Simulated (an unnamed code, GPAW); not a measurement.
# Screening of a field by 1T-BiTeI monolayer

Wanted: the out-of-plane polarisability of 1T-BiTeI monolayer.

Method: unnamed-code plane waves; layer without images along its normal, relaxation of atoms and in-plane cell, in the first sound run; inputs show where later runs differ, in GPAW 26.7.0 and the unnamed code.

**1. Starting point**

The cell holds 3 atoms: 1 I, 1 Bi and 1 Te. Cell: a = 4.377 Å, b = 4.377 Å, c = 21.226 Å, α = 90.0°, β = 90.0°, γ = 120.0°. Vacuum lies along c.

**2. Relaxing the atoms**

Forces are removed first; all later runs use this geometry.

input.yaml

```yaml
crystal:
  lattice:
    - [4.37725, 0.0, 0.0]
    - [-2.188625, 3.7908096987, 0.0]
    - [0.0, 0.0, 21.2256481377]
  atoms:
    - { symbol: I, position: [0.6666666667, 0.3333333333, 0.4240153206] }
    - { symbol: Bi, position: [0.0, 0.0, 0.5034033592] }
    - { symbol: Te, position: [0.3333333333, 0.6666666667, 0.5759846794] }
  periodic: [true, true, false]
kpoints:
  mp_grid: { grid: [9, 9, 1] }
hamiltonian:
  xc: pbe
scf:
  occupations: { method: fermi_dirac, width: 0.05 }
relax:
  f_tol: 0.01
  max_steps: 90
  cell: {}
```

Command:

```
dft run input.yaml --threads 4 --pin off --max-ram 8192MiB --backend cpu --events-out ev --progress --plain --runs-dir out
```

Numbers of over 12 decimals in the logs are rounded to 6 here.

What it wrote:

```text
Warning: crystal.periodic: the lattice vector that does not repeat stood 0.000° off the slab's normal, 21.226 Å along it as the deck builds it. The run solves the slab on a vector along the normal, 30.251 Å long, with every atom where it was (on the deck's vector they left 18.00 Å outside them, and the widest stretch free of ions among them is 1.69 Å). A fractional position that the run reports is one of the run's ce [...]
crystal.periodic: the lattice vector that does not repeat stood 0.000° off the slab's normal, 21.226 Å along it as the deck builds it. The run solves the slab on a vector along the normal, 30.251 Å long, with every atom where it was (on the deck's vector they left 18.00 Å outside them, and the widest stretch free of ions among them is 1.69 Å). A fractional position that the run reports is one of the run's cell, which [...]
Engine: dft, x86_64-unknown-linux-gnu
Pseudopotentials: kind: paw
Pseudopotential: I, paw, valence charge 17, recommended cutoff 420 eV (normal), I.paw
Pseudopotential: Bi, paw, valence charge 15, recommended cutoff 420 eV (normal), Bi.paw
Pseudopotential: Te, paw, valence charge 16, recommended cutoff 420 eV (normal), Te.paw
Functional definition: PBE
  parameter kappa = 0.804
  parameter beta = 0.066725
  exchange = pbe_x(kappa = kappa, mu = beta*pi^2/3)
  correlation = pbe_c(beta = beta)
Crystal: 3 atoms, lattice volume = 501.969 Å³
Basis set: ecut = 420 eV, 9875 PW (Γ), exchange–correlation on 60×60×432 points (8 copies of the dense FFT grid, shifted against one another)
Bands: 29, of which v1, the nominal top of the filled ones, is band 24 counted from 1 (23 counted from 0)
Symmetry: 6 space group operations
Space group: P3m1 (ITA 156), of the structure as read, at distance tolerance 7.9e-5 Å
k-points: 12 of 81 (time reversal used)
Non-local potential: I, projectors of the file, l = 0: 2, l = 1: 2, l = 2: 2, l = 3: 2
Non-local potential: Bi, projectors of the file, l = 0: 2, l = 1: 2, l = 2: 2, l = 3: 2
Non-local potential: Te, projectors of the file, l = 0: 2, l = 1: 2, l = 2: 2, l = 3: 2
PAW form: soft (Blöchl's): semilocal exchange-correlation on the pseudo side does not see the compensation charge
PAW one-centre angular grid: I, 590 points (default); XC on 64 Gauss nodes
PAW one-centre angular grid: Bi, 590 points (default); XC on 64 Gauss nodes
PAW one-centre angular grid: Te, 590 points (default); XC on 64 Gauss nodes
Initial density: superposition of atomic densities (neutral atoms: chi_scale 0, normalization atom), corrected by the library's trained network
Initial wavefunctions: pseudopotential atomic-orbital guess
Functional: x = pbe(κ = 0.804, μ = 0.219515), c = pbe(β = 0.066725)
SCF iter   1: F=—  HF=-26890.044489 eV  |F-HF|=—  |Δ(HF+E_count)|=         —  Δρ=1.34e-3  dr2=2.21e-1  ethr=1.77e-3  ⟨swp⟩=16.0  Hψ=2558  notcnv=0
preconditioner: auto → Resta (q_TF=auto, 1.845 Å⁻¹)  ε∞=1.6  [insulator: Δε(μ)=1.151 eV  Ē_g=9.215 eV  σ=0.050 eV  W_gap=1.00  n_scr=58 (ndim 8)  ℏωp=7.0 eV  f_vac=0.764  D(μ)=0.00/eV (n_scr^D=0)  ε∞_Penn≈1.6  vacuum switching on, ρ_ref=6.2e-3 e/Å³]
SCF iter   2: F=—  HF=-26890.140380 eV  |F-HF|=—  |Δ(HF+E_count)|=   9.59e-2  Δρ=4.02e-3  dr2=1.25e0  ethr=4.60e-4  ⟨swp⟩=5.8  Hψ=876  notcnv=0  defer=10  recentre
SCF iter   3: F=—  HF=-26890.023948 eV  |F-HF|=—  |Δ(HF+E_count)|=   1.16e-1  Δρ=4.44e-4  dr2=5.91e-3  ethr=4.60e-4  ⟨swp⟩=4.5  Hψ=768  notcnv=0  defer=10
SCF iter   4: F=—  HF=-26890.024145 eV  |F-HF|=—  |Δ(HF+E_count)|=   1.97e-4  Δρ=2.41e-4  dr2=7.63e-4  ethr=1.23e-5  ⟨swp⟩=3.1  Hψ=750  notcnv=0  defer=10
SCF iter   5: F=—  HF=-26890.024182 eV  |F-HF|=—  |Δ(HF+E_count)|=   3.78e-5  Δρ=1.31e-4  dr2=8.84e-5  ethr=1.59e-6  ⟨swp⟩=2.5  Hψ=519  notcnv=0  defer=10
SCF iter   6: F=—  HF=-26890.024407 eV  |F-HF|=—  |Δ(HF+E_count)|=   2.25e-4  Δρ=2.68e-5  dr2=1.03e-5  ethr=1.84e-7  ⟨swp⟩=2.7  Hψ=648  notcnv=0  defer=10
SCF iter   7: F=—  HF=-26890.024407 eV  |F-HF|=—  |Δ(HF+E_count)|=   1.26e-7  Δρ=1.30e-5  dr2=1.71e-6  ethr=2.14e-8  ⟨swp⟩=3.2  Hψ=592  notcnv=0  defer=10
SCF iter   8: F=-26890.024408 eV  HF=-26890.024408 eV  |F-HF|=5.00e-8  |Δ(HF+E_count)|=   8.75e-8  Δρ=2.83e-6  dr2=5.21e-8  ethr=2.08e-10  ⟨swp⟩=5.8  Hψ=1943  notcnv=0
SCF 1 converged in 8 iterations: F = -26890.024408 eV  dr2 = 5.21e-8
  greatest PAW one-centre occupation: 0.999 electrons in one spin orbital (limit 2), on the I atom at site 0 (counted from 0), in its partial waves of l = 2
relax step   1: F+E_penalty+E_count = -26890.02440762 eV  Δ(F+E_penalty+E_count) = +0.000e0 eV  max|allowed force component| = 1.960e0 eV/Å  Δτ_max = 0.0000 Å  P = +4.577 N/m  Ω = 501.969 Å³  fix = [c, alpha, beta]  reactions: c +0.000 N/m  (8 SCF iters, dr2 threshold 1.00e-7 eV, accepted)
Crystal: 3 atoms, lattice volume = 508.808 Å³
Basis set: ecut = 420 eV, 10031 PW (Γ), exchange–correlation on 60×60×432 points (8 copies of the dense FFT grid, shifted against one another)
Initial density: handed on by an earlier stage of this run
Initial wavefunctions: those handed on with the density
iter 1 solved again at ethr=2.86e-4 eV; its pass at ethr=3.10e-3 eV (dr2=1.37e-1 eV) is discarded
SCF iter   1: F=—  HF=-26890.485942 eV  |F-HF|=—  |Δ(HF+E_count)|=         —  Δρ=2.45e-3  dr2=1.39e-1  ethr=2.86e-4  ⟨swp⟩=2.0  Hψ=2447  notcnv=0
preconditioner: auto → Resta (q_TF=auto, 1.841 Å⁻¹)  ε∞=1.6  [insulator: Δε(μ)=1.396 eV  Ē_g=8.881 eV  σ=0.050 eV  W_gap=1.00  n_scr=58 (ndim 8)  ℏωp=7.0 eV  f_vac=0.752  D(μ)=0.00/eV (n_scr^D=0)  ε∞_Penn≈1.6  vacuum switching on, ρ_ref=5.7e-3 e/Å³]
SCF iter   2: F=—  HF=-26890.536085 eV  |F-HF|=—  |Δ(HF+E_count)|=   5.01e-2  Δρ=3.22e-3  dr2=7.76e-1  ethr=2.86e-4  ⟨swp⟩=5.2  Hψ=954  notcnv=0  defer=8  recentre
SCF iter   3: F=—  HF=-26890.473136 eV  |F-HF|=—  |Δ(HF+E_count)|=   6.29e-2  Δρ=1.58e-3  dr2=3.07e-2  ethr=2.86e-4  ⟨swp⟩=4.9  Hψ=704  notcnv=0  defer=9
SCF iter   4: F=—  HF=-26890.469391 eV  |F-HF|=—  |Δ(HF+E_count)|=   3.74e-3  Δρ=4.85e-4  dr2=7.08e-4  ethr=6.40e-5  ⟨swp⟩=2.4  Hψ=514  notcnv=0  defer=9
SCF iter   5: F=—  HF=-26890.469457 eV  |F-HF|=—  |Δ(HF+E_count)|=   6.55e-5  Δρ=1.33e-4  dr2=5.78e-5  ethr=1.48e-6  ⟨swp⟩=3.4  Hψ=604  notcnv=0  defer=9
SCF iter   6: F=—  HF=-26890.469630 eV  |F-HF|=—  |Δ(HF+E_count)|=   1.73e-4  Δρ=2.95e-5  dr2=4.75e-6  ethr=1.20e-7  ⟨swp⟩=3.5  Hψ=749  notcnv=0  defer=9
SCF iter   7: F=—  HF=-26890.469632 eV  |F-HF|=—  |Δ(HF+E_count)|=   1.72e-6  Δρ=8.88e-6  dr2=5.73e-7  ethr=9.89e-9  ⟨swp⟩=3.8  Hψ=768  notcnv=0  defer=9
SCF iter   8: F=-26890.469632 eV  HF=-26890.469632 eV  |F-HF|=2.79e-8  |Δ(HF+E_count)|=   9.25e-8  Δρ=2.90e-6  dr2=3.54e-8  ethr=6.25e-10  ⟨swp⟩=6.6  Hψ=1474  notcnv=0
SCF 2 converged in 8 iterations: F = -26890.469632 eV  dr2 = 3.54e-8
relax step   2: F+E_penalty+E_count = -26890.46963162 eV  Δ(F+E_penalty+E_count) = -4.452e-1 eV  max|allowed force component| = 6.509e-1 eV/Å  Δτ_max = 0.1975 Å  P = +1.213 N/m  Ω = 508.808 Å³  energy of the carried Pulay correction = -2.384e-4 eV  fix = [c, alpha, beta]  reactions: c +0.000 N/m  (8 SCF iters, dr2 threshold 3.00e-7 eV, accepted)
Crystal: 3 atoms, lattice volume = 508.064 Å³
Basis set: ecut = 420 eV, 10019 PW (Γ), exchange–correlation on 60×60×432 points (8 copies of the dense FFT grid, shifted against one another)
iter 1 solved again at ethr=2.74e-4 eV; its pass at ethr=3.10e-3 eV (dr2=1.31e-1 eV) is discarded
SCF iter   1: F=—  HF=-26890.538969 eV  |F-HF|=—  |Δ(HF+E_count)|=         —  Δρ=1.91e-3  dr2=1.39e-1  ethr=2.74e-4  ⟨swp⟩=2.2  Hψ=2181  notcnv=0
preconditioner: auto → Resta (q_TF=auto, 1.841 Å⁻¹)  ε∞=1.6  [insulator: Δε(μ)=1.591 eV  Ē_g=8.681 eV  σ=0.050 eV  W_gap=1.00  n_scr=58 (ndim 8)  ℏωp=7.0 eV  f_vac=0.745  D(μ)=0.00/eV (n_scr^D=0)  ε∞_Penn≈1.6  vacuum switching on, ρ_ref=5.5e-3 e/Å³]
SCF iter   2: F=—  HF=-26890.599492 eV  |F-HF|=—  |Δ(HF+E_count)|=   6.05e-2  Δρ=3.36e-3  dr2=9.49e-1  ethr=2.74e-4  ⟨swp⟩=4.9  Hψ=958  notcnv=0  defer=8  recentre
SCF iter   3: F=—  HF=-26890.526735 eV  |F-HF|=—  |Δ(HF+E_count)|=   7.28e-2  Δρ=1.16e-3  dr2=2.25e-2  ethr=2.74e-4  ⟨swp⟩=4.9  Hψ=751  notcnv=0  defer=8
SCF iter   4: F=—  HF=-26890.524061 eV  |F-HF|=—  |Δ(HF+E_count)|=   2.67e-3  Δρ=4.26e-4  dr2=6.37e-4  ethr=4.69e-5  ⟨swp⟩=2.0  Hψ=474  notcnv=0  defer=8
SCF iter   5: F=—  HF=-26890.524102 eV  |F-HF|=—  |Δ(HF+E_count)|=   4.05e-5  Δρ=1.10e-4  dr2=5.76e-5  ethr=1.33e-6  ⟨swp⟩=3.2  Hψ=551  notcnv=0  defer=8
SCF iter   6: F=—  HF=-26890.524245 eV  |F-HF|=—  |Δ(HF+E_count)|=   1.43e-4  Δρ=2.57e-5  dr2=1.07e-5  ethr=1.20e-7  ⟨swp⟩=3.9  Hψ=786  notcnv=0  defer=8
SCF iter   7: F=—  HF=-26890.524245 eV  |F-HF|=—  |Δ(HF+E_count)|=   1.79e-7  Δρ=9.73e-6  dr2=9.45e-7  ethr=2.23e-8  ⟨swp⟩=2.9  Hψ=480  notcnv=0  defer=8
SCF iter   8: F=-26890.524245 eV  HF=-26890.524245 eV  |F-HF|=1.13e-8  |Δ(HF+E_count)|=   1.08e-8  Δρ=3.52e-6  dr2=9.23e-8  ethr=6.25e-10  ⟨swp⟩=6.8  Hψ=1496  notcnv=0
SCF 3 converged in 8 iterations: F = -26890.524245 eV  dr2 = 9.23e-8
relax step   3: F+E_penalty+E_count = -26890.52424456 eV  Δ(F+E_penalty+E_count) = -5.461e-2 eV  max|allowed force component| = 1.236e-1 eV/Å  Δτ_max = 0.1462 Å  P = -0.063 N/m  Ω = 508.064 Å³  energy of the carried Pulay correction = -2.126e-4 eV  fix = [c, alpha, beta]  reactions: c -0.000 N/m  (8 SCF iters, dr2 threshold 3.00e-7 eV, accepted)
[...]
relax step   4: F+E_penalty+E_count = -26890.52737930 eV  Δ(F+E_penalty+E_count) = -3.135e-3 eV  max|allowed force component| = 6.753e-3 eV/Å  Δτ_max = 0.0284 Å  P = +0.065 N/m  Ω = 510.709 Å³  energy of the carried Pulay correction = -3.041e-4 eV  fix = [c, alpha, beta]  reactions: c +0.000 N/m  (7 SCF iters, dr2 threshold 3.00e-7 eV, accepted)
[...]
relax step   5: F+E_penalty+E_count = -26890.52746942 eV  Δ(F+E_penalty+E_count) = -9.011e-5 eV  max|allowed force component| = 6.964e-3 eV/Å  Δτ_max = 0.0043 Å  P = +0.044 N/m  Ω = 511.854 Å³  energy of the carried Pulay correction = -3.435e-4 eV  fix = [c, alpha, beta]  reactions: c +0.000 N/m  (6 SCF iters, dr2 threshold 5.96e-9 eV, accepted)
Initial wavefunctions: pseudopotential atomic-orbital guess (no wavefunctions were taken with the density)
iter 1 solved again at ethr=1.68e-6 eV; its pass at ethr=3.10e-3 eV (dr2=8.07e-4 eV) is discarded
SCF iter   1: F=—  HF=-26890.519644 eV  |F-HF|=—  |Δ(HF+E_count)|=         —  Δρ=1.46e-4  dr2=2.77e-6  ethr=1.68e-6  ⟨swp⟩=5.2  Hψ=3506  notcnv=0
eigensolver tolerance schedule: the retry pair's looser diagonalisation over-reported the residual by 290.64 of it (diagonalisation noise at 0.19 of the residual, at the tolerance the schedule requests for it); recorded, not acted on — ethr = c·dr2/N_el stays at c = 1.0e-1
preconditioner: auto → Resta (q_TF=auto, 1.839 Å⁻¹)  ε∞=1.6  [insulator: Δε(μ)=1.538 eV  Ē_g=8.666 eV  σ=0.050 eV  W_gap=1.00  n_scr=58 (ndim 8)  ℏωp=7.0 eV  f_vac=0.747  D(μ)=0.00/eV (n_scr^D=0)  ε∞_Penn≈1.6  vacuum switching on, ρ_ref=5.4e-3 e/Å³]
SCF iter   2: F=—  HF=-26890.524893 eV  |F-HF|=—  |Δ(HF+E_count)|=   5.25e-3  Δρ=7.32e-5  dr2=8.06e-7  ethr=5.76e-9  ⟨swp⟩=4.3  Hψ=941  notcnv=0
SCF iter   3: F=—  HF=-26890.527314 eV  |F-HF|=—  |Δ(HF+E_count)|=   2.42e-3  Δρ=2.26e-5  dr2=1.83e-6  ethr=1.68e-9  ⟨swp⟩=3.6  Hψ=585  notcnv=0  recentre
SCF iter   4: F=—  HF=-26890.527662 eV  |F-HF|=—  |Δ(HF+E_count)|=   3.48e-4  Δρ=1.01e-5  dr2=2.03e-6  ethr=1.68e-9  ⟨swp⟩=3.1  Hψ=516  notcnv=0
SCF iter   5: F=—  HF=-26890.527768 eV  |F-HF|=—  |Δ(HF+E_count)|=   1.06e-4  Δρ=2.58e-6  dr2=2.12e-8  ethr=1.68e-9  ⟨swp⟩=2.0  Hψ=425  notcnv=0
SCF iter   6: F=—  HF=-26890.527786 eV  |F-HF|=—  |Δ(HF+E_count)|=   1.75e-5  Δρ=5.62e-7  dr2=1.72e-9  ethr=4.42e-11  ⟨swp⟩=3.2  Hψ=526  notcnv=0
SCF iter   7: F=—  HF=-26890.527787 eV  |F-HF|=—  |Δ(HF+E_count)|=   8.97e-7  Δρ=1.45e-7  dr2=1.22e-10  ethr=3.58e-12  ⟨swp⟩=3.7  Hψ=730  notcnv=0
SCF iter   8: F=-26890.527787 eV  HF=-26890.527787 eV  |F-HF|=4.43e-9  |Δ(HF+E_count)|=   1.18e-7  Δρ=3.43e-8  dr2=1.22e-11  ethr=1.00e-12  ⟨swp⟩=8.2  Hψ=2286  notcnv=0
SCF 6 converged in 8 iterations: F = -26890.527787 eV  dr2 = 1.22e-11
relax step   6: F+E_penalty+E_count = -26890.52778688 eV  Δ(F+E_penalty+E_count) = -3.175e-4 eV  max|allowed force component| = 6.907e-3 eV/Å  Δτ_max = 0.0000 Å  P = +0.042 N/m  Ω = 511.854 Å³  fix = [c, alpha, beta]  reactions: c +0.000 N/m  stress off target by 4.16e-2 N/m on what of the cell is left free  SCF on the basis re-selected at this cell (its energy is not comparable with the rows above)  (8 SCF iters)
basis re-selected at this cell: Δ(F+E_penalty+E_count) = -3.175e-4 eV, ΔP = -0.002 N/m vs the last step (what re-selecting the basis moved, of the pressure what is left beyond the Pulay correction that the steps carried, after the strain that the cell walked since its last selection, with what the two solves' SCF thresholds leave and, on support functions, any second-order correction that the steps lacked; it is no m [...]
SCF converged after 8 iterations
Free energy (F): -26890.527787 eV
Harris-Foulkes:  -26890.527787 eV  (|F-HF|=4.43e-9)
Internal energy: -26890.527787 eV  (E = F + TS)
E sigma→0 (E₀):  -26890.527787 eV
Entropy (-TS):   -0.000000 eV (-0.000 meV/atom)
Fermi energy:    -5.026276 eV
--- Per-component energies (eV) ---
  E_band       = -1383.740838
  E_kinetic    = 668.645759
  E_local      = -74783.237120  (includes V_loc(G=0)·N_el)
  E_nonlocal   = 160.134185
  E_hartree    = 37014.108711
  E_xc         = -403.116707
  E_vxc        = -375.907955  (∫ρ·V_xc dr)
  E_paw        = -20140.816404  (= ΣΔE_a)
  E_vpaw       = -1081.591906  (= ΣTr[D̂ρ^β])
  E_aug_tail   = -0.000628  (compensation charges beyond the density's cutoff)
  E_ewald      = 30593.754417
  E_smearing   = -0.000000  (= −TS)
  E_closure    = -0.000000  (closes the sum)
  Σ components = -26890.527787   (vs F -26890.527787, Δ=0.00e0)
--- Forces (eV/Å), atoms counted from 1 ---
  atom   1  I     -0.00000000     0.00000000    -0.00180302
  atom   2  Bi    -0.00000000     0.00000000    -0.00510376
  atom   3  Te     0.00000000    -0.00000000     0.00690662
  max |Σ_I F_I| component: 1.63e-7 eV/Å
--- 2D stress c σ (N/m, compression-positive) ---
        0.041627       0.000000       0.000000
        0.000000       0.041627       0.000000
        0.000000       0.000000       0.000000
  P = ½ c Tr σ = 0.0416 N/m
--- Relaxed structure (5 steps of the walk, 5 accepted, 1 SCFs on fresh bases) ---
  F+E_penalty+E_count = -26890.52778688 eV   max|allowed force component| = 6.907e-3 eV/Å   (the final SCF, on the basis selected at the relaxed cell)
  cell:  # Å, volume = 511.8543 Å³
    - [4.420138, 0.0, 0]
    - [-2.210069, 3.827952, 0]
    - [0, 0, 30.251296]
  atoms:
    - { symbol: I, position: [0.666667, 0.333333, 0.287229] }
    - { symbol: Bi, position: [0, 0, 0.355624] }
    - { symbol: Te, position: [0.333333, 0.666667, 0.412001] }
```

Elapsed: 14 s, on 4 threads of Intel Xeon 6975P-C (Granite Rapids), shared host; peak memory 0.94 GiB.

Relaxation path:

```
step  energy less that of the first step (eV)  largest force component (eV/Å)  volume (Å³)
   1                                   0.0000                          1.9600       501.97
   2                                  -0.4452                          0.6509       508.81
   3                                  -0.4998                          0.1236       508.06
   4                                  -0.5030                          0.0068       510.71
   5                                  -0.5031                          0.0070       511.85
  6*                                  -0.5034                          0.0069       511.85
```

Relaxation steps marked * repeat the geometry before them on a plane-wave basis chosen anew for their cell, so energy and pressure can jump there.

The run keeps the 6 symmetry operations that it works with, so distortions that break them were not tested.

```
cell as run  before  after  change
      a (Å)   4.377  4.420  +1.0 %
      b (Å)   4.377  4.420  +1.0 %
```

The atoms that moved most (Å, along periodic axes as changes of fractional coordinates times the final cell, across vacuum about the mean position):

```
atom     dx     dy      dz  length
  I1  0.000  0.000  -0.311   0.311
 Te3  0.000  0.000   0.238   0.238
 Bi2  0.000  0.000   0.073   0.073
```

The relaxed structure:

```xyz
3
Lattice="4.4201 0.0000 0.0000 -2.2101 3.8280 0.0000 0.0000 0.0000 30.2513" Properties=species:S:1:pos:R:3
I     2.2101    1.2760    8.6890
Bi    0.0000    0.0000   10.7581
Te    0.0000    2.5520   12.4636
```

This step gave:

| Quantity | Value |
| --- | --- |
| free energy | -26890.5278 eV |
| gap by band count | 1.538 eV |
| symmetry operations | 6 |

The relaxation lowered the energy of the cell by 0.503 eV.

(Part 1 of 3 ends here.)

[Logs are printed without paths, hosts, clocks, repeated set-up lines and the standing remarks that a program may print on its own settings, such as how far it seeks lower states.]

[Hosts, paths, dates, database ids (printed as entryN), source tags and the programs' standing remarks are cut or masked in the printed files.]
